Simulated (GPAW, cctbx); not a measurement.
# Bonding in CsAl3 as X-rays see it

Question: by how much does bonding change the X-ray structure factors of CsAl3, how firmly does DFT give the change, and what does a routine refinement make of it?

The cell comes from substitution in a known structure type and wasn't matched to any measured phase. All numbers below are calculated.

### 1. Relax the structure

The density hangs on the geometry, so cell and atoms are relaxed first, with the symmetry held. The cutoff is set higher than for the density because stress converges slowly with plane waves.

Settings: GPAW 26.7.0, PBE, 570 eV, 4×4×4 k-points, Fermi–Dirac width 0.1 eV, BFGS to 0.03 eV/Å.

```text
cell
1.0
     5.093000000    0.000000000    0.000000000
     0.000000000    5.093000000    0.000000000
    -2.546500000   -2.546500000    5.235500000
Cs Al
1 3
Direct
0.000000000 0.000000000 0.000000000
0.500000000 0.500000000 0.000000000
0.750000000 0.250000000 0.500000000
0.250000000 0.750000000 0.500000000
```

```console
$ OMP_NUM_THREADS=1 mpirun -n 4 gpaw python run.py > gpaw.log
```

```text
BFGS:    0       -8.635944        1.038612
BFGS:    1       -8.652792        1.040605
BFGS:    2       -8.817441        1.020895
BFGS:    3       -8.966316        0.948490
...
BFGS:   11       -9.585272        0.141800
BFGS:   12       -9.593539        0.052538
BFGS:   13       -9.595036        0.005065
cell  5.2913 5.2913 5.2916  120.00 120.00 90.00
volume 104.767 A^3, largest force 0.000 eV/A, largest stress 0.03 GPa
```

The cell moved far, while the k-mesh and basis were chosen for the start, so the final shape may be somewhat biased.

After 13 steps the volume has changed by -22.9 % and the energy by -0.959 eV; the largest stress left is 0.03 GPa. It took 67 s on 4 cores of Intel(R) Xeon(R) Platinum 8488C (Sapphire Rapids) (shared host), peak memory 0.99 GiB.

Relaxed structure: Fm-3m (no. 225), a = 7.4833 Å, b = 7.4833 Å, c = 7.4833 Å, α = 90.00°, β = 90.00°, γ = 90.00°.

| atom | mult. | x | y | z |
| --- | --- | --- | --- | --- |
| Cs1 | 4 | 0 | 0 | 0 |
| Al1 | 4 | 1/2 | 0 | 0 |
| Al2 | 8 | 1/4 | 3/4 | 3/4 |

### 2. The all-electron density

X-rays see the whole electron density, so the PAW density is rebuilt with its core regions. Subtracting spherical free atoms from the same code cancels the cores and leaves the deformation density Δρ, the part due to bonding.

Settings: PBE, 450 eV, 6×6×6 k-points, Fermi–Dirac width 0.1 eV; primitive cell of 4 atoms.

```console
$ OMP_NUM_THREADS=1 mpirun -n 4 gpaw python run.py > gpaw.log
```

```text
|iter:   1|       0s |   -9.958407 | -0.48 |       |
|iter:   2|       1s |   -9.873185 | -2.89 | -1.05 |
|iter:   3|       1s |   -9.471928 | -1.78 | -1.08 |
...
|iter:   6|       2s |   -9.463071c| -5.93 | -3.22 |
|iter:   7|       2s |   -9.463073c| -6.79 | -3.58 |
|iter:   8|       3s |   -9.463073c| -7.92c| -4.20c|
```

```text
grid (54, 54, 54)  electrons 94.000  moved by bonding 0.508 e
deformation density beyond 0.5 A of the nuclei: max 0.029, min -0.038 e/A^3
atom        x       y       z   Voronoi charge  moment
Cs1    0.0000  0.0000  0.0000      0.124       0.00
Al2    0.5000  0.5000  0.5000     -0.066       0.00
Al3    0.2500  0.2500  0.2500     -0.029       0.00
Al4    0.7500  0.7500  0.7500     -0.029       0.00
mean inner potential of superposed free atoms 15.164 V
total magnetic moment 0.000 muB
```

Deformation density in a plane through the shortest contact of the Cs atom at the origin, in 0.01 e/Å³ (clipped at ±99); x from -1.6 to 4.8 Å, y from 2.4 down to -2.4 Å:

```text
 -2  -3  -3  -1   1   2   1  -2  -4  -3  -3   0   2   2   0  -2
  0  -2  -2  -1   0   1   0  -1  -1  -1   1   2   2   1   1   0
  0   0   0   0   0   0   0   0   1   2   3   2   2   1   1   1
  0   0   0   0   0  -1  -1   0   1   2   2   2   1   1   1   2
  0   0   0  -1  -2  -2  -1   0   0   0   0  -1  -2  -1   1   2
  0   0  -1  -1   .  -2  -1   0   0  -2  -2   .  -2  -1   1   2
  0   0  -1   .   .  -2   0   0  -1  -3  -3   .   .  -1   2   3
  0   0  -2  -1   .  -2  -1   0   0  -2  -3   .  -2  -2   1   2
  0  -1  -1  -2  -1  -1   0   0   0   0  -1  -3  -3  -1   1   1
  0  -1  -1  -1   0   0   0   0   1   1   0  -1  -1  -1   0   0
  0   0   0   0   0   0   0   0   1   1   0   0   0   0   0  -1
 -1   0   0   0   0  -1  -2  -1   0   1   0   0   0   0  -1  -1
 -3  -1   1   1   0  -3  -3  -2  -1   0   0   0  -1  -2  -2  -2
```

Atoms in or within 0.15 Å of the plane: Cs (0.0, 0.0), Al (3.2, 0.0) Å. Dots mark points within about 0.45 Å of a nucleus; large values next to them are atomic features.

Al gains most (-0.04 e) and Cs loses most (+0.12 e), in averages over each element's sites, as electronegativity suggests. Along the shortest contact from the Cs atom at the map's origin, Cs–Al at 3.24 Å, Δρ is 0.00 e/Å³ at the midpoint: little piles up between the atoms. At the midpoints of other shortest contacts it is +0.03 (Al–Al, 3.24 Å) e/Å³. Point values carry grid noise of about 0.01 e/Å³. The run needed 8 iterations, 8.1 s.

### 3. Structure factors

The Fourier components of Δρ, added to those of the free atoms, give the static X-ray structure factors; the Mott–Bethe relation turns them into the Fourier components V of the potential that fast electrons feel.

```text
static structure factors of the conventional cell: F in electrons, V (Mott-Bethe) in volts
   h  k  l      d  |F| table  |F| free   |F| DFT   change   |V| free  |V| DFT  change %
   1  1  1  4.3205   155.001   155.029   154.727   -0.302     2.648    2.710      2.3
   0  2  0  3.7417   151.960   151.926   151.735   -0.191     2.461    2.491      1.2
   0  2  2  2.6457   290.565   290.772   289.725   -1.048     6.525    6.605      1.2
   1  3  1  2.2563   134.525   134.648   135.176    0.527     1.857    1.828     -1.6
   2  2  2  2.1602   132.558   132.704   132.996    0.292     1.802    1.787     -0.8
   0  4  0  1.8708   257.781   257.780   257.196   -0.584     4.526    4.548      0.5
   1  3  3  1.7168   121.558   121.741   121.562   -0.178     1.491    1.497      0.4
   0  4  2  1.6733   120.299   120.474   120.427   -0.047     1.455    1.457      0.1
   2  4  2  1.5275   236.869   236.666   236.823    0.157     3.556    3.552     -0.1
   3  3  3  1.4402   112.921   113.022   113.072    0.051     1.247    1.246     -0.1
   1  5  1  1.4402   112.921   113.022   112.929   -0.093     1.247    1.249      0.2
   0  4  4  1.3229   220.881   220.557   220.823    0.266     2.975    2.970     -0.2
   1  5  3  1.2649   106.538   106.574   106.555   -0.019     1.075    1.075      0.0
   2  4  4  1.2472   105.842   105.874   105.900    0.026     1.057    1.057     -0.0
```

The largest X-ray change is -1.05 e on 022, 0.4 % of |F|. For electrons V goes as (Z − F)/g², so a change of F counts against Z − F, which is small at low angle and wherever the atoms' terms cancel: |V| of 111 moves by +2.3 % (2.65 to 2.71 V) against -0.2 % in |F|. The tabulated Hartree–Fock atoms differ from the free DFT atoms by up to 0.32 e, so the choice of reference atom matters too.

### 4. Which functional?

The same geometry is run with other functionals, to see whether the bonding signal is larger than the spread between approximations. Free atoms are LDA for LDA and PBE otherwise; meta-GGAs and hybrids keep PBE cores. Any other changed setting is in the row's label.

```
   run  ΔF 022 (e)  ΔF 040 (e)  ΔF 131 (e)  q(Al) (e)  moved (e)   time
   PBE      -1.048      -0.584      +0.527     -0.041      0.508  8.1 s
   LDA      -0.985      -0.610      +0.474     -0.038      0.470  7.1 s
r2SCAN      -1.167      -0.734      +0.627     -0.045      0.576   14 s
```

At the base's settings ΔF(022) spans -1.167 to -0.985 e, a spread of 17 % of the PBE value; over the three listed reflections the spread is at most 29 %, so the sign holds and the size hangs on the functional. Times are from shared hosts.

### 5. What a spherical-atom refinement makes of it

Routine crystallography fits spherical atoms. To see the bias, intensities are simulated from tabulated atoms plus the DFT change ΔF, so that bonding alone can misfit (6854 reflections of the full sphere, merged to the counts below, to 0.4 Å, 1 % proportional noise plus counting noise, assumed isotropic U as listed, Δρ smeared by the mean U) and refined with cctbx over different ranges.

```csv
range,data,R1,GooF,U Cs1 (true 0.0055),U Al1 (true 0.0091),U Al2 (true 0.0091),largest shift (Å),"Δρ max, min (e/Å³)"
all data,217,0.0018,0.98,0.0055,0.0091,0.0091,0.0000,"0.09, -0.12"
"low resolution, d > 0.84",34,0.0013,1.01,0.0054,0.0090,0.0090,0.0000,"0.03, -0.06"
"high order, d < 0.75",173,0.0020,0.97,0.0055,0.0091,0.0091,0.0000,"0.10, -0.09"
"occupancies free, d > 0.7",52,0.0013,0.95,0.0055,0.0088,0.0090,0.0000,"0.05, -0.04"
```

With all data GooF is 0.98, so at this noise the bonding hardly shows; the top residual peak, near noise level, lies 0.00 Å from Al and 3.24 Å from Al, on the atom. No U is off by more than 3 s.u. at low resolution. Symmetry fixes every coordinate, so the shifts are zero by construction. With Cs1 held at 1 and the scale free, the other occupancies refine to Al1 0.995(0.002) and Al2 0.999(0.002), within three s.u. of full.

### 6. Answer

Bonding moves 0.51 e in the primitive cell of CsAl3 and changes the structure factors of the conventional cell in the table above by at most 1.05 e (022, 0.4 %), and among reflections above 2 % of the strongest by up to 0.4 % (131). The shortest bond, Cs–Al, has Δρ = 0.00 e/Å³ at its midpoint. At the base's settings ΔF(022) spans -1.167 to -0.985 e, a spread of 17 % of the PBE value; over the three listed reflections the spread is at most 29 %, so the sign holds and the size hangs on the functional. With all data GooF is 0.98, so at this noise the bonding hardly shows. Limits: static density, frozen cores, no spin–orbit coupling.

[Outputs are excerpts: Python notices, other lines and further rows are left out; steps that failed or that the build refused (PBEsol, TPSS) are not shown.]

[Logs are printed without paths, hosts, clocks, repeated set-up lines and the standing remarks that a program may print on its own settings, such as how far it seeks lower states.]
